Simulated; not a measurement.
# Simulated STM of Ag(211), part 3 of 3

What would an STM show on Ag(211) at several biases?

Plane-wave DFT, PBE-D3(BJ), built-in PAW (the session's first sound run).

So far, work function, upper face (eV): step 2 (relaxation) 4.26.

### Step 3. Images and spectra (continued)

Level of this step: plane-wave DFT, PBE-D3(BJ), built-in PAW; Tersoff-Hamann images.

Band density in the cb plane at fractional x = 0.500, with atoms of Ag within 0.2 Å of it.

Ten steps, logarithmic in the rise over the least value, from '0' (0.00 × 1e-2 Å⁻³) to '9' (9.01 × 1e-2 Å⁻³), each cell a mean:
```
01245667975445555555799765555665543210000000
01245665655444555555577655555565543211000000
01234566554444555555555555445556554321000000
01124555555445555555555555444555665321000000
00123455555555556765555555444566665431100000
00122345565555568986555555445798676432100000
00112345565555568986555555445799676432100000
00012345555555557875555555545677665431000000
00011234555555555655555555555556665321000000
00001234555555555555555555555666554311000000
00001233455666555555555555666655443210000000
00001223455698655555555556886654432110000000
00011234455799745555555457996654321100000000
00012334556688645555555557886554321100000000
00122345556666555555555555666554321100000000
01123456655555555555555555555554322100000000
01234566555555555555566555555555432100000000
01245666765455555555687655555655432110000000
01245768986445555555799765555665543210000000
```
Columns run along c (16.0 Å, from fractional 0.23 to 0.86 of the cell), rows up along b (7.1 Å). Atoms in or near the plane, at fractional coordinates: Ag at (0.34, 0.00), Ag at (0.40, 0.33), Ag at (0.47, 0.66), Ag at (0.53, 0.99), Ag at (0.60, 0.32), Ag at (0.66, 0.66).

By hand: a state at energy E under a flat barrier decays with κ = 0.512 √(barrier in eV) Å⁻¹. For the window at +0.1 V the mean barrier is 4.30 − (+0.05) = 4.25 eV, so κ = 1.06 Å⁻¹ for states at the zone centre; the fit gives 1.11 Å⁻¹. It is larger, as for states with momentum along the surface, which decay faster.

Over the biases and setpoints the corrugation runs from 0.51 to 0.95 Å.

### Step 4. A changed input

A run with a changed input: it repeats the earlier run that gave the images with kpoints.mp_grid.grid from [20, 10, 1] to [5, 2, 1]; its output block differs too.

input.yaml

```yaml
crystal:
  lattice:
    - [2.89206674, 0.0, 0.0]
    - [0.0, 7.0840878, 0.0]
    - [0.0, 0.0, 25.34867754]
  atoms:
    - { symbol: Ag, position: [0.5, 0.0, 0.3353232131] }
    - { symbol: Ag, position: [0.0, 0.66666667, 0.3682585705] }
    - { symbol: Ag, position: [0.5, 0.33333333, 0.4011939278] }
    - { symbol: Ag, position: [0.0, 0.0010630132, 0.4333810363] }
    - { symbol: Ag, position: [0.5, 0.6637974181, 0.4668410435] }
    - { symbol: Ag, position: [0.0, 0.3285973762, 0.5002555048] }
    - { symbol: Ag, position: [0.5, -0.0050338721, 0.5313936382] }
    - { symbol: Ag, position: [0.0, 0.6570611126, 0.5640918309] }
    - { symbol: Ag, position: [0.5, 0.3242111615, 0.6004478441] }
    - { symbol: Ag, position: [0.0, -0.0056872141, 0.6302190391] }
    - { symbol: Ag, position: [0.5, 0.6622482696, 0.6602269241] }
kpoints:
  mp_grid: { grid: [5, 2, 1] }
hamiltonian:
  xc: pbe
  dispersion: d3bj
scf:
  occupations: { method: fermi_dirac, width: 0.05 }
  convergence: { dr2_threshold: 1.0e-09 }
  n_extra_bands: 23
efield:
  axis: 3
  dipole_correction: true
  ramp_position: 0.97
  ramp_width: 0.06
output:
  band_densities: [{ e_range: [-0.5, 0] }, { e_range: [0, 0.5] }]
  write_potential: true
  write_density: true
  volumetric_format: npy
```

On the command line:

```bash
> dft run input.yaml --threads 4 --pin off --max-ram 6144MiB --backend cpu --events-out ev --progress --plain --runs-dir out
```

Numbers of over 12 decimals in the logs are rounded to 6 here.

What it wrote:

```text
[...]
Crystal: 11 atoms, lattice volume = 519.335 Å³
Basis set: ecut = 420 eV, 10131 PW (Γ)
Bands: 128, of which v1, the nominal top of the filled ones, is band 105 counted from 1 (104 counted from 0)
Symmetry: 2 space group operations
[...]
k-points: 6 of 10
[...]
SCF iter   1: F=—  HF=-83498.961355 eV  |F-HF|=—  |Δ(HF+E_count)|=         —  Δρ=1.62e-3  dr2=6.96e-2  ethr=1.77e-3  p=-0.005 e·Å  D=-1.63e-3 V/Å  ΔV_dip=0.04 eV  dr2_dipole=2.14e-4  V_vac-E_F(+/−)=4.13/4.09 eV  ⟨swp⟩=6.7  Hψ=3102  notcnv=0  defer=43
[...]
SCF iter  10: F=-83498.962585 eV  HF=-83498.962585 eV  |F-HF|=7.42e-10  |Δ(HF+E_count)|=   4.29e-9  Δρ=2.80e-7  dr2=4.43e-10  ethr=1.00e-12  p=-0.003 e·Å  D=-9.71e-4 V/Å  ΔV_dip=0.02 eV  dr2_dipole=2.05e-14  V_vac-E_F(+/−)=4.18/4.16 eV  ⟨swp⟩=13.8  Hψ=3167  notcnv=0
SCF 1 converged in 10 iterations: F = -83498.962585 eV  dr2 = 4.43e-10
[...]
SCF converged after 10 iterations
Free energy (F): -83498.962585 eV
[...]
Internal energy: -83498.942909 eV  (E = F + TS)
E sigma→0 (E₀):  -83498.952747 eV
Entropy (-TS):   -0.019675 eV (-1.789 meV/atom)
Fermi energy:    3.663775 eV
Dipole field:    D = -0.000971 V/Å  (p = -0.002788 e·Å, saw-weighted, corrected)
Work function:   Φ+ = 4.1826 eV   Φ− = 4.1579 eV
[...]
--- Band table (eV; the first three rows and the last of 6) ---
  k-point 0: bands = [... 101 lower, 0.8266, 0.9409, 1.2180, 2.1470, 2.2719, 2.7973, 3.9498, 4.0596, ... 19 higher]
  k-point 1: bands = [... 101 lower, 0.7106, 0.7488, 1.0012, 1.6426, 3.1558, 3.5175, 3.8742, 4.4384, ... 19 higher]
  k-point 2: bands = [... 101 lower, 1.5921, 2.2025, 2.3177, 3.0469, 3.1993, 3.8417, 4.8697, 4.9127, ... 19 higher]
  k-point 5: bands = [... 101 lower, 2.4574, 2.7867, 3.9975, 4.5486, 5.8949, 5.9697, 6.4870, 6.9239, ... 19 higher]
--- Band densities, each state counted as filled ---
  window                                       electrons  max residual (eV)  cut levels
  e_range: [-0.5, 0]                            0.600000             9.7e-7           0
  e_range: [0, 0.5]                             2.200000             2.8e-5           0
```

It took 10 s on 4 threads of Intel Xeon Platinum 8488C (Sapphire Rapids), shared host; peak memory 1.6 GiB; 39 s of CPU time.

| quantity | this run | earlier run | difference |
| --- | --- | --- | --- |
| work function, upper face (eV) | 4.183 | 4.300 | -0.12 |
| work function, lower face (eV) | 4.158 | 4.272 | -0.11 |
| dipole along the normal (e·Å) | -0.002788 | -0.003224 | 4.4e-4 |
| decay constant at -0.5 V (Å⁻¹) | 1.123 | 1.135 | -0.012 |
| decay constant at +0.5 V (Å⁻¹) | 1.072 | 1.102 | -0.030 |
| corrugation at +0.5 V, setpoint from 3.5 Å (Å) | 1.034 | 0.6022 | 0.43 |

What moves beyond 0.01 in its unit (for the dipole 0.5 % and 5e-5 e·Å, for corrugations under 0.1 Å a tenth of their size): corrugation at +0.5 V, setpoint from 3.5 Å (+0.432 Å), work function, upper face (-0.117 eV), work function, lower face (-0.114 eV), dipole along the normal (+0.000437 e·Å) and decay constant at +0.5 V (-0.0299 Å⁻¹), among others.

The change shows in the results, which are not taken further.

### Step 5. A changed input

Another changed input: it repeats the earlier run that gave the images with efield.dipole_correction from true to false and efield.amplitude to 0.05; its output block differs too.

Changes to input.yaml since step 4:

```diff
@@ -18,3 +18,3 @@
 kpoints:
-  mp_grid: { grid: [5, 2, 1] }
+  mp_grid: { grid: [20, 10, 1] }
 hamiltonian:
@@ -28,5 +28,6 @@
   axis: 3
-  dipole_correction: true
+  dipole_correction: false
   ramp_position: 0.97
   ramp_width: 0.06
+  amplitude: 0.05
 output:
```

What it wrote:

```text
[...]
Crystal: 11 atoms, lattice volume = 519.335 Å³
Basis set: ecut = 420 eV, 10131 PW (Γ)
Bands: 128, of which v1, the nominal top of the filled ones, is band 105 counted from 1 (104 counted from 0)
Symmetry: 2 space group operations
[...]
k-points: 66 of 200 (time reversal used)
[...]
SCF iter   1: F=—  HF=-83498.680484 eV  |F-HF|=—  |Δ(HF+E_count)|=         —  Δρ=1.89e-3  dr2=8.06e-1  ethr=1.77e-3  p=-0.005 e·Å  V_vac-E_F(+/−)=4.78/3.62 eV  ⟨swp⟩=6.8  Hψ=34142  notcnv=0  defer=567
[...]
SCF iter  11: F=-83498.655693 eV  HF=-83498.655693 eV  |F-HF|=8.73e-11  |Δ(HF+E_count)|=  2.91e-10  Δρ=1.11e-7  dr2=7.43e-11  ethr=1.00e-12  p=0.098 e·Å  V_vac-E_F(+/−)=4.80/3.72 eV  ⟨swp⟩=13.8  Hψ=31994  notcnv=0
SCF 1 converged in 11 iterations: F = -83498.655693 eV  dr2 = 7.43e-11
[...]
SCF converged after 11 iterations
Free energy (F): -83498.655693 eV
[...]
Internal energy: -83498.634400 eV  (E = F + TS)
E sigma→0 (E₀):  -83498.645046 eV
Entropy (-TS):   -0.021293 eV (-1.936 meV/atom)
Fermi energy:    3.550302 eV
Dipole field:    D = 0.034158 V/Å  (p = 0.098035 e·Å, saw-weighted)
Work function:   not extracted (applied field tilts the vacuum); planar V_es + V_field profile in the machine report
[...]
--- Band table (eV; the first three rows and the last of 66) ---
  k-point 0: bands = [... 101 lower, 0.7903, 0.9336, 1.2242, 2.1384, 2.2501, 2.7995, 3.9452, 4.0394, ... 19 higher]
  k-point 1: bands = [... 101 lower, 0.7828, 0.7879, 1.6523, 1.7059, 2.4084, 3.1204, 3.4832, 4.3273, ... 19 higher]
  k-point 2: bands = [... 101 lower, 0.7415, 0.7621, 1.2271, 2.2379, 2.4386, 3.0136, 3.8394, 4.4037, ... 19 higher]
  k-point 65: bands = [... 101 lower, 3.6811, 3.7994, 4.1322, 4.1549, 4.6751, 5.1229, 5.8633, 6.5014, ... 19 higher]
--- Band densities, each state counted as filled ---
  window                                       electrons  max residual (eV)  cut levels
  e_range: [-0.5, 0]                            1.620000             2.1e-6           0
  e_range: [0, 0.5]                             1.770000             1.4e-5           0
```

Elapsed: 2 min, on 4 threads; peak memory 4.6 GiB.

| quantity | this run | earlier run | difference |
| --- | --- | --- | --- |
| dipole along the normal (e·Å) | 0.09803 | -0.003224 | 0.10 |
| decay constant at -0.5 V (Å⁻¹) | 1.170 | 1.135 | 0.035 |
| corrugation at -0.5 V, setpoint from 3.5 Å (Å) | 0.7466 | 0.7612 | -0.015 |
| decay constant at +0.5 V (Å⁻¹) | 1.139 | 1.102 | 0.037 |
| corrugation at +0.5 V, setpoint from 3.5 Å (Å) | 0.5901 | 0.6022 | -0.012 |

The applied field differs between the two, so the dipoles differ in any case.

With the dipole correction off, the periodic images add a field of their own to the typed one.

Besides the dipole, what moves beyond 0.01 in its unit (for the dipole 0.5 % and 5e-5 e·Å, for corrugations under 0.1 Å a tenth of their size): decay constant at +0.5 V (+0.0366 Å⁻¹), decay constant at -0.5 V (+0.0346 Å⁻¹), corrugation at -0.5 V, setpoint from 3.5 Å (-0.0146 Å) and corrugation at +0.5 V, setpoint from 3.5 Å (-0.0121 Å).

These numbers are not those of the isolated slab.

### Step 6. Summary of results

- work function: 4.30 eV
- filled states, sample bias -0.1 V, setpoint the mean density at 3.5 Å: corrugation 0.51 Å, highest over Ag
- filled states, sample bias -0.5 V, setpoint the mean density at 3.5 Å: corrugation 0.76 Å, highest over Ag
- filled states, sample bias -1 V, setpoint the mean density at 3.5 Å: corrugation 0.77 Å, highest over Ag
- empty states, sample bias +0.1 V, setpoint the mean density at 3.5 Å: corrugation 0.51 Å, highest over Ag
- empty states, sample bias +0.5 V, setpoint the mean density at 3.5 Å: corrugation 0.60 Å, highest over Ag
- empty states, sample bias +1 V, setpoint the mean density at 3.5 Å: corrugation 0.95 Å, highest over Ag

In words: The bright spots lie over Ag in the filled states and over Ag in the empty states, with corrugations from 0.51 to 0.95 Å. Between 3 and 5 Å the density falls as exp(−2κz) with κ from 1.01 to 1.15 Å⁻¹, so the current drops by a factor of 7.5 to 9.9 per ångström. On this stepped face the corrugation is mostly the profile of the step. Windows of 0.1 eV or less hold few states of the mesh, so their images are sensitive to sampling. The Tersoff-Hamann model takes an s-wave tip and leaves out forces between tip and sample. The in-plane cell was held at the value typed in, not relaxed. Spin-orbit coupling is left out, which matters for the bands of elements this heavy.

[Logs are printed without paths, hosts, clocks, repeated set-up lines and the standing remarks that a program may print on its own settings, such as how far it seeks lower states.]

[Hosts, paths, dates, database ids (printed as entryN), source tags and the programs' standing remarks are cut or masked in the printed files.]
